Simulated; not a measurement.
# Cooling Bi6.2O65.6Te28.1 (96 atoms) from the melt by DFT dynamics, part 5 of 5

Wanted: the structure of Bi6.2O65.6Te28.1 (96 atoms) in the melt and after a fast quench.

Kohn-Sham DFT, PBE+D3(BJ), PAW (set soft_2), plane waves.

The cell: 6 Bi, 63 O and 27 Te. Only the Γ point is sampled, in a cell whose shortest periodic width is 12 Å. No spin–orbit coupling is included.

So far, density (g/cm³): step 5 (local order late in the run) 5.85; step 8 (structure statistics late in the run) 5.85; step 10 (structure statistics after relaxation) 5.91.

### Step 12. Functional HSE06+D3(BJ) (continued)

Level of this step: Kohn-Sham DFT, HSE06+D3(BJ), PAW (set soft_2), plane waves.

Length of the force by element and coordination:

| element | coordination | atoms | mean length of the force (eV/Å) | spread | least | most |
| --- | --- | --- | --- | --- | --- | --- |
| Bi | all | 6 | 0.508 | 0.131 | 0.273 | 0.664 |
| Bi | 4 | 1 | 0.664 | 0 | 0.664 | 0.664 |
| Bi | 5 | 3 | 0.546 | 0.0746 | 0.441 | 0.609 |
| Bi | 6 | 2 | 0.371 | 0.0981 | 0.273 | 0.469 |
| O | all | 63 | 0.781 | 0.146 | 0.413 | 1.07 |
| O | 1 | 6 | 0.988 | 0.0791 | 0.849 | 1.07 |
| O | 2 | 44 | 0.790 | 0.108 | 0.436 | 0.955 |
| O | 3 | 13 | 0.653 | 0.156 | 0.413 | 0.868 |
| Te | all | 27 | 1.26 | 0.119 | 0.888 | 1.45 |
| Te | 2 | 1 | 0.888 | 0 | 0.888 | 0.888 |
| Te | 3 | 7 | 1.31 | 0.0941 | 1.16 | 1.41 |
| Te | 4 | 18 | 1.27 | 0.0932 | 1.12 | 1.45 |
| Te | 5 | 1 | 1.18 | 0 | 1.18 | 1.18 |

Löwdin charges by element and coordination (they lack the spilled electrons, 0.070 e an atom on average):

| element | coordination | atoms | mean charge (e) | spread | least | most |
| --- | --- | --- | --- | --- | --- | --- |
| Bi | all | 6 | 1.59 | 0.0236 | 1.57 | 1.63 |
| Bi | 4 | 1 | 1.57 | 0 | 1.57 | 1.57 |
| Bi | 5 | 3 | 1.58 | 0.0173 | 1.57 | 1.61 |
| Bi | 6 | 2 | 1.61 | 0.0258 | 1.58 | 1.63 |
| O | all | 63 | -0.873 | 0.0721 | -0.944 | -0.48 |
| O | 1 | 6 | -0.917 | 0.0243 | -0.944 | -0.876 |
| O | 2 | 44 | -0.865 | 0.0832 | -0.941 | -0.48 |
| O | 3 | 13 | -0.879 | 0.0186 | -0.910 | -0.847 |
| Te | all | 27 | 1.93 | 0.158 | 1.18 | 2.03 |
| Te | 2 | 1 | 1.18 | 0 | 1.18 | 1.18 |
| Te | 3 | 7 | 1.94 | 0.0909 | 1.73 | 2.03 |
| Te | 4 | 18 | 1.97 | 0.0312 | 1.91 | 2.03 |
| Te | 5 | 1 | 1.99 | 0 | 1.99 | 1.99 |

Density of states as counts of states in windows of 1 eV (from the Fermi level), total and some projections:

| from (eV) | to (eV) | total | O p | Te p | O s | Te s |
| --- | --- | --- | --- | --- | --- | --- |
| -18 | -15 | 0.0 | 0.0 | 0.0 | 0.0 | 0.0 |
| -15 | -14 | 10.2 | 3.3 | 0.3 | 0.9 | 5.3 |
| -14 | -13 | 21.9 | 6.5 | 0.7 | 2.3 | 9.9 |
| -13 | -12 | 18.0 | 4.9 | 0.7 | 2.4 | 7.2 |
| -12 | -11 | 13.7 | 3.4 | 0.7 | 2.0 | 4.8 |
| -11 | -10 | 2.2 | 0.3 | 0.2 | 0.4 | 0.8 |
| -10 | -9 | 8.8 | 5.6 | 2.8 | 0.2 | 0.2 |
| -9 | -8 | 40.4 | 25.7 | 11.2 | 1.2 | 0.8 |
| -8 | -7 | 48.5 | 32.7 | 10.8 | 1.7 | 0.8 |
| -7 | -6 | 46.5 | 33.8 | 8.2 | 1.6 | 0.8 |
| -6 | -5 | 60.0 | 50.2 | 4.9 | 1.1 | 0.9 |
| -5 | -4 | 89.2 | 81.4 | 3.2 | 0.6 | 1.2 |
| -4 | -3 | 61.7 | 50.9 | 4.1 | 0.3 | 3.5 |
| -3 | -2 | 20.9 | 15.1 | 2.2 | 0.2 | 2.2 |
| -2 | -1 | 1.8 | 0.6 | 1.0 | 0.0 | 0.1 |
| -1 | 0 | 0.2 | 0.1 | 0.1 | 0.0 | 0.0 |
| 0 | 1 | 0.7 | 0.1 | 0.4 | 0.1 | 0.0 |
| 1 | 2 | 19.1 | 3.4 | 9.8 | 1.7 | 0.3 |
| 2 | 3 | 38.9 | 7.9 | 19.5 | 3.1 | 0.7 |
| 3 | 4 | 41.6 | 9.6 | 20.2 | 2.3 | 0.8 |

Between -26 and -18 eV lie 137 more states.

The stored curve holds about 581 of the 900 electrons; the rest, give or take the few that broadening carries across the Fermi level, lie in deeper levels below its range.

Not all projections were asked for or kept, so they needn't add up to the total.

The levels nearest the highest filled one (over half full), pooled over k-points and spins:

| level less the highest filled one (eV) | occupation |
| --- | --- |
| -1.62 | 2 |
| -1.52 | 2 |
| -1.45 | 2 |
| -1.30 | 2 |
| -1.16 | 2 |
| 0 | 2 |
| 2.18 | 0 |
| 2.44 | 0 |
| 2.48 | 0 |
| 2.72 | 0 |
| 2.77 | 0 |
| 2.85 | 0 |

### Step 13. What came out

| Property | Result |
| --- | --- |
| mean temperature, second half (liquid at 1350 K) | 1351 K |
| temperature swing, second half (liquid at 1350 K) | 93.88 K |
| mean pressure, second half (liquid at 1350 K) | 2.536 GPa |
| slope of the conserved energy against time, by least squares (liquid at 1350 K) | -0.4569 meV/atom/ps |
| mean temperature, second half (held at 300 K) | 292.8 K |
| temperature swing, second half (held at 300 K) | 27.94 K |
| slope of the conserved energy against time, by least squares (held at 300 K) | -0.0122 meV/atom/ps |
| energy change in the relaxation (cell and atoms relaxed) | -38.65 meV/atom |
| r.m.s. displacement (cell and atoms relaxed) | 0.218 Å |
| largest displacement (cell and atoms relaxed) | 0.737 Å |
| free energy per atom | -3109.7866 eV/atom |
| density | 5.905 g/cm³ |
| pressure | -0.0005925 GPa |
| r.m.s. force component | 0.00939 eV/Å |
| gap (highest filled to lowest empty level) | 1.386 eV |
| wall time of the 8 DFT runs | 30 min |

What this shows: Melting at 1800 K: by the end of the lags followed (0.38 ps), the least mobile element has a mean square displacement of 0.77 Å², too little over such short lags to show that the memory of the start is lost. Liquid at 1350 K: by the end of the lags followed (0.31 ps), the least mobile element has a mean square displacement of 0.47 Å², too little over such short lags to show that the memory of the start is lost. Liquid at 1350 K: the potential energy still drifts by -26 meV/atom between the last two quarters, so the cell isn't at equilibrium and its averages are those of a relaxing fluid. Liquid at 1350 K: with the cutoffs above, 50 % of Bi atoms have 4, 67 % of O atoms have 2 and 52 % of Te atoms have 3 bonded neighbours. Quench from 1350 to 300 K: the potential energy falls by 183 meV/atom from the first block (1467 K) to the last (373 K); harmonic vibrations alone would give 142 meV/atom, and the rest comes from structural change and anharmonicity. Cell and atoms relaxed: the relaxation changed the energy by -38.7 meV/atom, and atoms moved by 0.22 Å r.m.s., 0.74 Å at most.

The highest filled and lowest empty levels differ by 1.39 eV (at Γ alone); a semilocal functional narrows such gaps, while the missing spin–orbit coupling widens them for these heavy elements, so the errors pull opposite ways. In a disordered cell it changes from sample to sample, and tail or defect levels can set it. HSE06 at the same geometry puts the gap at 2.18 eV, a change of +0.80 eV.

**Limits.** The cell was cooled in DFT dynamics at 515 K/ps, far faster than any laboratory quench, so it likely holds more defects and strain than a real glass. At the set density the liquid holds a mean pressure of 2.5 GPa, so this isn't the functional's own density for the liquid at that temperature.

Calculation beside experiment:

| quantity | measured | this cell | difference | method of the measurement |
| --- | --- | --- | --- | --- |
| density, glass | 5.85 g/cm³ | 5.91 g/cm³ | +0.9 % | measured bulk density |
| optical gap, glass | 2.75 eV | 1.39 eV | -1.36 eV | optical absorption, Tauc plot (indirect) |

The cell differs from the measured density by up to 0.9 %. The structures come from short DFT dynamics in a small cell, at a density set beforehand until any relaxation of the cell. An optical gap and a spacing of Kohn–Sham levels are different quantities.

What the underlying runs cost (SCF and DOS, Bi2Te9O21, 96 atoms, k-mesh 1×1×1, cutoff 420 eV), all on 1 × NVIDIA GB200 (shared by up to 2 runs) with 32 threads of Arm Neoverse V2, shared host:

| level | wall time |
| --- | --- |
| PBE+D3(BJ) | 4.7 s |
| HSE06+D3(BJ) | 44 s |

[Hosts, paths, dates, database ids (printed as entryN), source tags and the programs' standing remarks are cut or masked in the printed files.]
